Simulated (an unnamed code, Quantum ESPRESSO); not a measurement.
# Screening and band shifts of 1T-PdS2, 1 layer, part 2 of 5

Wanted: polarisability and gap of 1T-PdS2, 1 layer against a perpendicular field.

Quantum ESPRESSO 7.5; plane-wave DFT, LDA, GBRV ultrasoft pseudopotentials; geometry and cross-check by the unnamed code with PAW datasets.

So far: Starting point; Geometry from the unnamed code.

### 3. Ground state: no field

The zero-field run is the reference. tefield and dipfield are on already, so that all runs share k-points and boundary.

Level of this step: plane-wave DFT, LDA, GBRV ultrasoft pseudopotentials (Quantum ESPRESSO 7.5).

The input, f0.in:

```
&control
  prefix = 'f0'
  outdir = './out'
  pseudo_dir = './pseudo'
  calculation = 'scf'
  tprnfor = .true.
  tefield = .true.
  dipfield = .true.
/
&system
  ibrav = 0
  nat = 3
  ntyp = 2
  ecutwfc = 40
  ecutrho = 200
  occupations = 'smearing'
  smearing = 'fd'
  degauss = 0.004
  edir = 3
  emaxpos = 0.97
  eopreg = 0.04
  eamp = 0.0
/
&electrons
  conv_thr = 1e-09
  mixing_beta = 0.4
  electron_maxstep = 120
  mixing_mode = 'plain'
/
ATOMIC_SPECIES
  S   32.0600  s_lda_v1.4.uspp.F.UPF
  Pd  106.4200  pd_lda_v1.4.uspp.F.UPF
CELL_PARAMETERS angstrom
  3.55228067598833 0.00000000000000 0.00000000000000
  -1.77614033799416 3.07636530677845 0.00000000000000
  0.00000000000000 0.00000000000000 19.17826322250000
ATOMIC_POSITIONS crystal
  S   0.666666666667 0.333333333333 0.435302517224
  Pd  -0.000000000000 0.000000000000 0.499999963306
  S   0.333333333333 0.666666666667 0.564697519470
K_POINTS automatic
  12 12 1 0 0 0
```

Launch:

```sh
OMP_NUM_THREADS=1 mpirun -n 4 pw.x -nk 4 -in f0.in > f0.out
```

The program printed:

```text
Program PWSCF v.7.5 starts
[citation notice left out]

     Parallel version (MPI & OpenMP), running on       4 processor cores
     Number of MPI processes:                 4
     Threads/MPI process:                     1

     MPI processes distributed on     1 nodes
[...]
Current dimensions of program PWSCF are:
     Max number of different atomic species (ntypx) = 10
     Max number of k-points (npk) =  40000
     Max angular momentum in pseudopotentials (lmaxx) =  4
     Presently no symmetry can be used with electric field

     K-points division:     npool     =       4
     Subspace diagonalization in iterative solution of the eigenvalue problem:
     a serial algorithm will be used

     G-vector sticks info
     --------------------
     sticks:   dense  smooth     PW     G-vecs:    dense   smooth      PW
     Sum         625     499    163                67327    48475    9149

     Using Slab Decomposition

     bravais-lattice index     =            0
     lattice parameter (alat)  =       6.7128  a.u.
     unit-cell volume          =    1414.3310 (a.u.)^3
     number of atoms/cell      =            3
     number of atomic types    =            2
     number of electrons       =        28.00
     number of Kohn-Sham states=           18
     kinetic-energy cutoff     =      40.0000  Ry
     charge density cutoff     =     200.0000  Ry
     scf convergence threshold =      1.0E-09
     mixing beta               =       0.4000
     number of iterations used =            8  plain     mixing
     Exchange-correlation=  SLA  PZ   NOGX NOGC
                           (   1   1   0   0   0   0   0)

     celldm(1)=   6.712838  celldm(2)=   0.000000  celldm(3)=   0.000000
     celldm(4)=   0.000000  celldm(5)=   0.000000  celldm(6)=   0.000000

     crystal axes: (cart. coord. in units of alat)
               a(1) = (   1.000000   0.000000   0.000000 )
               a(2) = (  -0.500000   0.866025   0.000000 )
               a(3) = (   0.000000   0.000000   5.398859 )

     reciprocal axes: (cart. coord. in units 2 pi/alat)
               b(1) = (  1.000000  0.577350 -0.000000 )
               b(2) = (  0.000000  1.154701  0.000000 )
               b(3) = (  0.000000 -0.000000  0.185224 )

     PseudoPot. # 1 for S  read from file:
     ./pseudo/s_lda_v1.4.uspp.F.UPF
     Pseudo is Ultrasoft + core correction, Zval =  6.0
     Generated by new atomic code, or converted to UPF format
     Using radial grid of  907 points,  6 beta functions with:
                l(1) =   0
                l(2) =   0
                l(3) =   1
                l(4) =   1
                l(5) =   2
                l(6) =   2
     Q(r) pseudized with  8 coefficients,  rinner =    1.300   1.300   1.300
                                                       1.300   1.300

     PseudoPot. # 2 for Pd read from file:
     ./pseudo/pd_lda_v1.4.uspp.F.UPF
     Pseudo is Ultrasoft + core correction, Zval = 16.0
     Generated by new atomic code, or converted to UPF format
     Using radial grid of  887 points,  6 beta functions with:
                l(1) =   0
                l(2) =   0
                l(3) =   1
                l(4) =   1
                l(5) =   2
                l(6) =   2
     Q(r) pseudized with  8 coefficients,  rinner =    1.130   1.130   1.130
                                                       1.130   1.130

     atomic species   valence    mass     pseudopotential
     S                 6.00    32.06000     S ( 1.00)
     Pd               16.00   106.42000     Pd( 1.00)

     No symmetry found

   Cartesian axes

     site n.     atom                  positions (alat units)
         1        S      tau(   1) = (   0.5000000   0.2886751   2.3501370  )
         2        Pd     tau(   2) = (   0.0000000   0.0000000   2.6994294  )
         3        S      tau(   3) = (  -0.0000000   0.5773503   3.0487224  )

     number of k points=    74  Fermi-Dirac smearing, width (Ry)=  0.0040
                       cart. coord. in units 2pi/alat
        k(    1) = (   0.0000000   0.0000000   0.0000000), wk =   0.0138889
        k(    2) = (   0.0000000   0.0962250   0.0000000), wk =   0.0277778
        k(    3) = (   0.0000000   0.1924501   0.0000000), wk =   0.0277778
        k(    4) = (   0.0000000   0.2886751   0.0000000), wk =   0.0277778
        k(    5) = (   0.0000000   0.3849002   0.0000000), wk =   0.0277778
        k(    6) = (   0.0000000   0.4811252   0.0000000), wk =   0.0277778
        k(    7) = (   0.0000000  -0.5773503   0.0000000), wk =   0.0138889
        k(    8) = (   0.0833333   0.0481125   0.0000000), wk =   0.0277778
        k(    9) = (   0.0833333   0.1443376   0.0000000), wk =   0.0277778
        k(   10) = (   0.0833333   0.2405626   0.0000000), wk =   0.0277778
[...]
k(   74) = (  -0.5000000  -0.8660254   0.0000000), wk =   0.0138889

     Dense  grid:    67327 G-vectors     FFT dimensions: (  32,  32, 180)

     Smooth grid:    48475 G-vectors     FFT dimensions: (  27,  27, 150)

     Initial potential from superposition of free atoms

     starting charge      27.4999, renormalised to      28.0000

     negative rho (up, down):  7.859E-02 0.000E+00

     Adding external electric field

     Computed dipole along edir(3) :
        Dipole               -0.0000 Ry au,         -0.0000 Debye
        Dipole field         -0.0000 Ry au,

        Potential amp.        0.0000 Ry
        Total length         34.7920 bohr

     Starting wfcs are   20 randomized atomic wfcs

     Self-consistent Calculation

     iteration #  1     ecut=    40.00 Ry     beta= 0.40
     Davidson diagonalization with overlap
     ethr =  1.00E-02,  avg # of iterations =  5.9

     negative rho (up, down):  7.783E-02 0.000E+00

     Adding external electric field

     Computed dipole along edir(3) :
        Dipole                0.0004 Ry au,          0.0011 Debye
        Dipole field          0.0000 Ry au,

        Potential amp.       -0.0003 Ry
        Total length         34.7920 bohr

     total energy              =    -245.59213281 Ry
     estimated scf accuracy    <       3.46143633 Ry

     iteration #  2     ecut=    40.00 Ry     beta= 0.40
[...]
negative rho (up, down):  7.989E-02 0.000E+00

[...]
Dipole               -0.0006 Ry au,         -0.0015 Debye
[...]
total energy              =    -246.68802923 Ry
     estimated scf accuracy    <       3.03000880 Ry

     iteration #  3     ecut=    40.00 Ry     beta= 0.40
[...]
negative rho (up, down):  8.099E-02 0.000E+00

[...]
Dipole                0.0045 Ry au,          0.0114 Debye
[...]
total energy              =    -246.95821325 Ry
     estimated scf accuracy    <       0.11775338 Ry

     iteration #  4     ecut=    40.00 Ry     beta= 0.40
[...]
negative rho (up, down):  8.142E-02 0.000E+00

[...]
Dipole               -0.0206 Ry au,         -0.0524 Debye
[...]
total energy              =    -246.99860130 Ry
     estimated scf accuracy    <       0.06355428 Ry

     iteration #  5     ecut=    40.00 Ry     beta= 0.40
[...]
negative rho (up, down):  8.161E-02 0.000E+00

[...]
Dipole                0.0221 Ry au,          0.0560 Debye
[...]
total energy              =    -247.01508204 Ry
     estimated scf accuracy    <       0.01431401 Ry

     iteration #  6     ecut=    40.00 Ry     beta= 0.40
[...]
negative rho (up, down):  8.209E-02 0.000E+00

[...]
Dipole               -0.0003 Ry au,         -0.0007 Debye
[...]
total energy              =    -247.01352523 Ry
     estimated scf accuracy    <       0.01585181 Ry

     iteration #  7     ecut=    40.00 Ry     beta= 0.40
[...]
negative rho (up, down):  8.232E-02 0.000E+00

[...]
Dipole               -0.0004 Ry au,         -0.0011 Debye
[...]
total energy              =    -247.01387770 Ry
     estimated scf accuracy    <       0.00199713 Ry

     iteration #  8     ecut=    40.00 Ry     beta= 0.40
[...]
negative rho (up, down):  8.231E-02 0.000E+00

[...]
Dipole                0.0003 Ry au,          0.0007 Debye
[...]
total energy              =    -247.01426243 Ry
     estimated scf accuracy    <       0.00002611 Ry

     iteration #  9     ecut=    40.00 Ry     beta= 0.40
[...]
negative rho (up, down):  8.235E-02 0.000E+00

[...]
Dipole               -0.0001 Ry au,         -0.0001 Debye
[...]
total energy              =    -247.01426679 Ry
     estimated scf accuracy    <       0.00012578 Ry

     iteration # 10     ecut=    40.00 Ry     beta= 0.40
[...]
negative rho (up, down):  8.236E-02 0.000E+00

[...]
Dipole                0.0000 Ry au,          0.0001 Debye
[...]
total energy              =    -247.01428825 Ry
     estimated scf accuracy    <       0.00000227 Ry

     iteration # 11     ecut=    40.00 Ry     beta= 0.40
[...]
negative rho (up, down):  8.237E-02 0.000E+00

[...]
Dipole                0.0000 Ry au,          0.0000 Debye
[...]
total energy              =    -247.01428855 Ry
     estimated scf accuracy    <       0.00000032 Ry

     iteration # 12     ecut=    40.00 Ry     beta= 0.40
[...]
negative rho (up, down):  8.237E-02 0.000E+00

[...]
Dipole                0.0000 Ry au,          0.0000 Debye
[...]
total energy              =    -247.01428861 Ry
     estimated scf accuracy    <       0.00000004 Ry

     iteration # 13     ecut=    40.00 Ry     beta= 0.40
[...]
negative rho (up, down):  8.237E-02 0.000E+00

[...]
Dipole                0.0000 Ry au,          0.0000 Debye
[...]
End of self-consistent calculation

          k = 0.0000 0.0000 0.0000 (  6037 PWs)   bands (ev):

   -53.2404 -53.2404 -53.1545 -16.0343 -14.1812  -7.7328  -7.7328  -7.4681
    -5.5405  -5.5405  -3.5008  -3.1313  -2.5798  -2.5798  -0.0314  -0.0314
     3.0460   3.4190

          k = 0.0000 0.0962 0.0000 (  6047 PWs)   bands (ev):

   -53.2417 -53.2407 -53.1543 -15.9583 -14.1870  -7.7365  -7.6881  -7.3938
    -5.6284  -5.5841  -3.6835  -3.0072  -2.6656  -2.5887  -0.4054  -0.1201
     3.2284   3.5889

          k = 0.0000 0.1925 0.0000 (  6054 PWs)   bands (ev):

   -53.2450 -53.2416 -53.1539 -15.7402 -14.2048  -7.7248  -7.5691  -7.1810
    -5.9206  -5.6722  -4.1030  -2.8760  -2.7229  -2.6837  -1.1262  -0.2837
     3.6455   3.9012

          k = 0.0000 0.2887 0.0000 (  6022 PWs)   bands (ev):

   -53.2496 -53.2427 -53.1533 -15.4119 -14.2342  -7.6693  -7.4237  -6.8941
    -6.3906  -5.7033  -4.4383  -3.2440  -2.9741  -2.7708  -1.3966  -0.3591
     3.9036   4.3453

          k = 0.0000 0.3849 0.0000 (  6056 PWs)   bands (ev):

   -53.2541 -53.2439 -53.1527 -15.0338 -14.2731  -7.7164  -7.3182  -6.9272
    -6.3749  -5.5764  -4.5547  -3.9686  -3.4454  -3.1279  -1.0462  -0.3263
     3.6175   4.8960

          k = 0.0000 0.4811 0.0000 (  6056 PWs)   bands (ev):

   -53.2574 -53.2448 -53.1522 -14.7004 -14.3216  -8.0652  -7.2772  -6.7278
    -6.1403  -5.2787  -4.6891  -4.4648  -3.9755  -3.5464  -0.6712  -0.2656
     3.4645   4.5298

[...]
the Fermi energy is    -1.9645 ev

!    total energy              =    -247.01428863 Ry
     estimated scf accuracy    <          7.5E-10 Ry
     smearing contrib. (-TS)   =      -0.00000033 Ry
     internal energy E=F+TS    =    -247.01428831 Ry

     The total energy is F=E-TS. E is the sum of the following terms:
     one-electron contribution =   -1128.43709511 Ry
     hartree contribution      =     567.50491493 Ry
     xc contribution           =     -47.75063714 Ry
     ewald contribution        =     361.66852901 Ry
     electric field correction =       0.00000000 Ry

     convergence has been achieved in  13 iterations

     negative rho (up, down):  8.237E-02 0.000E+00

     Forces acting on atoms (cartesian axes, Ry/au):

     atom    1 type  1   force =     0.00000010   -0.00000049    0.02356203
     atom    2 type  2   force =     0.00000008    0.00000074    0.00000307
     atom    3 type  1   force =    -0.00000018   -0.00000025   -0.02356510

     Total force =     0.033324     Total SCF correction =     0.000016

[...]
=------------------------------------------------------------------------------=
   JOB DONE.
=------------------------------------------------------------------------------=
```

Read from the output:

- free energy: -3360.8006 eV
- Fermi energy: -1.964 eV
- dipole along the normal: 0 e·Å
- valence top, on the run's zero: -2.580 eV
- conduction bottom, on the run's zero: -1.397 eV
- gap by band count: 1.183 eV

The run needed 13 iterations to bring the estimated error under 1e-09 Ry; the largest force on any atom, held or free, is 0.61 eV/Å.

### 4. Electrostatic potential

The vacuum level is read from the electrostatic potential (plot_num = 11), averaged over planes.

The input, f0.pot.in:

```
&inputpp
  prefix = 'f0'
  outdir = './out'
  filplot = 'f0.pot.dat'
  plot_num = 11
/
```

Launch:

```sh
OMP_NUM_THREADS=1 mpirun -n 4 pp.x -in f0.pot.in > f0.pot.out
```

Read from the output:

```
slope of the potential above                                          : 2.26e-5 eV/Å
upper vacuum line continued to the top atoms, over the valence top    : 6.541 eV
slope of the potential below                                          : -1.65e-5 eV/Å
lower vacuum line continued to the bottom atoms, over the valence top : 6.541 eV
vacuum level at the upper face over the valence top of the mesh       : 6.541 eV
vacuum level at the lower face over the valence top of the mesh       : 6.541 eV
```

The vacuum is flat to 0.1 meV/Å, so its level is well defined. Inside the slab the curve depends on the local part of the pseudopotentials; only the vacuum level has a meaning of its own.

(Continued in part 3 of 5.)

[Logs are printed without paths, hosts, clocks, repeated set-up lines and the standing remarks that a program may print on its own settings, such as how far it seeks lower states.]

[Hosts, paths, dates, database ids (printed as entryN), source tags and the programs' standing remarks are cut or masked in the printed files.]

[Maps of the electrostatic potential energy from the unnamed code leave out the sawtooth potential of an applied field or a dipole correction, so their vacuum need not be flat; planar profiles and work functions include it.]
